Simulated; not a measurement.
# InP (honeycomb monolayer): G0W0 under other settings

A base run on InP (honeycomb monolayer), then changed inputs.

Method: G0W0 on PBEsol, plane waves, PAW; PAW set soft_1.

Most raw output is cut from this account.

In doubt: GW ran without a cut-off Coulomb interaction for the vacuum (step 4), so the values of those runs are not to be relied on.

## Step 1: Starting point

The cell holds 2 atoms: 1 In and 1 P. Cell: a = 4.172 Å, b = 4.172 Å, c = 24.200 Å, α = 90.0°, β = 90.0°, γ = 120.0°. Vacuum lies along c.

The structure was relaxed with PBEsol. The runs that relaxed it are not among those shown. The Coulomb interaction is cut off across the vacuum.

## Step 2: The base run: 3×3×1 mesh, 328 empty bands, screening to 54 eV, PAW set soft_1 files

G0W0 replaces the xc potential by the self-energy, built once from these orbitals. Only a window of levels is corrected, while the sums run over the empty bands that the input names. This step takes PAW set soft_1 files.

input.yaml

```yaml
crystal:
  lattice:
    - [4.1722798442, 0.0, 0.0]
    - [-2.0861399221, 3.6133003367, 0.0]
    - [0.0, 0.0, 24.2]
  atoms:
    - { symbol: In, position: [0.3333333333, 0.6666666667, 0.4901038385] }
    - { symbol: P, position: [0.6666666667, 0.3333333333, 0.5098961615] }
  periodic: [true, true, false]
kpoints:
  mp_grid: { grid: [3, 3, 1] }
hamiltonian:
  xc: pbesol
  pseudopotentials: { kind: paw, paw: { folder: soft_1 }, xc_functional: pbe }
scf:
  occupations: { method: fixed }
gw:
  n_empty_bands: 328
  ecut_chi: 54.0
  qp_bands: [v2, c2]
  qp_kpoints: band_edges
  screening: { model: contour_deformation }
```

Launch:

```bash
> dft run input.yaml --threads 8 --pin off --max-ram 17510MiB --backend cpu --events-out ev --progress --plain --runs-dir out
```

Elapsed: 19 s, on 8 threads of Arm Neoverse V1, shared host; peak memory 2.2 GiB; 2.2 min of CPU time.

This step gave:

```
bands summed                                 : 337
plane waves in the screening matrix          : 347
q-points in the mesh                         : 9
G0W0 gap on the mesh                         : 1.882 eV
k of the valence top                         : 0.3333, 0.3333, 0
k of the conduction bottom                   : 0, 0, 0
starting gap on the mesh                     : 1.140 eV
Z at the valence top                         : 0.6436
Z at the conduction bottom                   : 0.6728
least direct G0W0 gap on the computed points : 1.973 eV
```

The gap on the mesh goes from 1.14 eV to 1.88 eV, a correction of +0.74 eV. Between the two edge states, bare exchange in place of the xc potential would open the gap by 6.46 eV, and correlation takes back 5.72 eV.

## Step 3: Variant: taller cell

The cell differs from the one that the last finished run ended in (c 24.200 → 36.200 Å).

input.yaml, the sections that differ from step 2:

```yaml
crystal:
  lattice:
    - [4.1722798442, 0.0, 0.0]
    - [-2.0861399221, 3.6133003367, 0.0]
    - [0.0, 0.0, 36.2]
  atoms:
    - { symbol: In, position: [0.3333333333, 0.6666666667, 0.493384334] }
    - { symbol: P, position: [0.6666666667, 0.3333333333, 0.506615666] }
  periodic: [true, true, false]
gw:
  n_empty_bands: 491
  ecut_chi: 54.0
  qp_bands: [v2, c2]
  qp_kpoints: band_edges
  screening: { model: contour_deformation }
# kpoints, hamiltonian, scf: as in step 2
```

It took 59 s on 8 threads; peak memory 4.8 GiB.

The G0W0 gap on the mesh is 1.881 eV.

Against the base:

```tsv
setting	base	variant
empty bands	328	491
cell height (Å)	24.2	36.2
```

```tsv
quantity	variant	base
starting gap on the mesh	1.140	1.140
G0W0 gap on the mesh	1.881	1.882
least direct G0W0 gap on the computed points	1.973	1.973
Z at the valence top	0.644	0.644
Z at the conduction bottom	0.673	0.673
```

## Step 4: Variant: repeated sheets, Coulomb interaction not cut

The cell differs from the one that the last finished run ended in (c 36.200 → 8.500 Å).

input.yaml, the sections that differ from step 3:

```yaml
crystal:
  lattice:
    - [4.1722798442, 0.0, 0.0]
    - [-2.0861399221, 3.6133003367, 0.0]
    - [0.0, 0.0, 8.5]
  atoms:
    - { symbol: In, position: [0.3333333333, 0.6666666667, 0.4718250461] }
    - { symbol: P, position: [0.6666666667, 0.3333333333, 0.5281749539] }
  periodic: [true, true, true]
gw:
  n_empty_bands: 115
  ecut_chi: 54.0
  qp_bands: [v2, c2]
  qp_kpoints: band_edges
  screening: { model: contour_deformation }
# kpoints, hamiltonian, scf: as in step 3
```

The job ended after 2 s (8 threads; peak memory 0.51 GiB; 10 s of CPU time).

Against the base:

```tsv
setting	base	variant
empty bands	328	115
cell height (Å)	24.2	8.5
Coulomb cut-off	across the vacuum	none
```

```tsv
quantity	variant	base
starting gap on the mesh	1.125	1.140
G0W0 gap on the mesh	1.824	1.882
least direct G0W0 gap on the computed points	1.872	1.973
Z at the valence top	0.661	0.644
Z at the conduction bottom	0.693	0.673
```

## Step 5: What came out

- base: 1.88 eV, 19 s
- taller cell: 1.88 eV, 59 s
- repeated sheets, Coulomb interaction not cut: 1.82 eV, 2 s

Taller cell: the gap moves by −0.001 eV and the time by a factor of 3.1. The variant differs from the base in empty bands and cell height together, so the change can't be laid to one of them. Repeated sheets, Coulomb interaction not cut: the gap moves by −0.06 eV and the time by a factor of 0.11; such settings are too crude to quote. The variant differs from the base in empty bands, cell height and Coulomb cut-off together, so the change can't be laid to one of them. All runs here use a coarse mesh and modest cutoffs; they test settings and are not final values. The mesh in the plane is coarse for a sheet; gap and any exciton binding can still move on denser ones. The many-body steps are scalar-relativistic: spin-orbit coupling is not in them.

[Paths, hosts, dates, memory and timing lines, banners, echoed tables and standing remarks are left out of the program output.]

[Logs are printed without paths, hosts, clocks, repeated set-up lines and the standing remarks that a program may print on its own settings, such as how far it seeks lower states.]

[Runs of the session that timed out or met a known fault of the program may be left out.]

[Cells called generated may have been cut or substituted from an entry of the Crystallography Open Database or the Materials Project.]

[Hosts, paths, dates, database ids (printed as entryN), source tags and the programs' standing remarks are cut or masked in the printed files.]
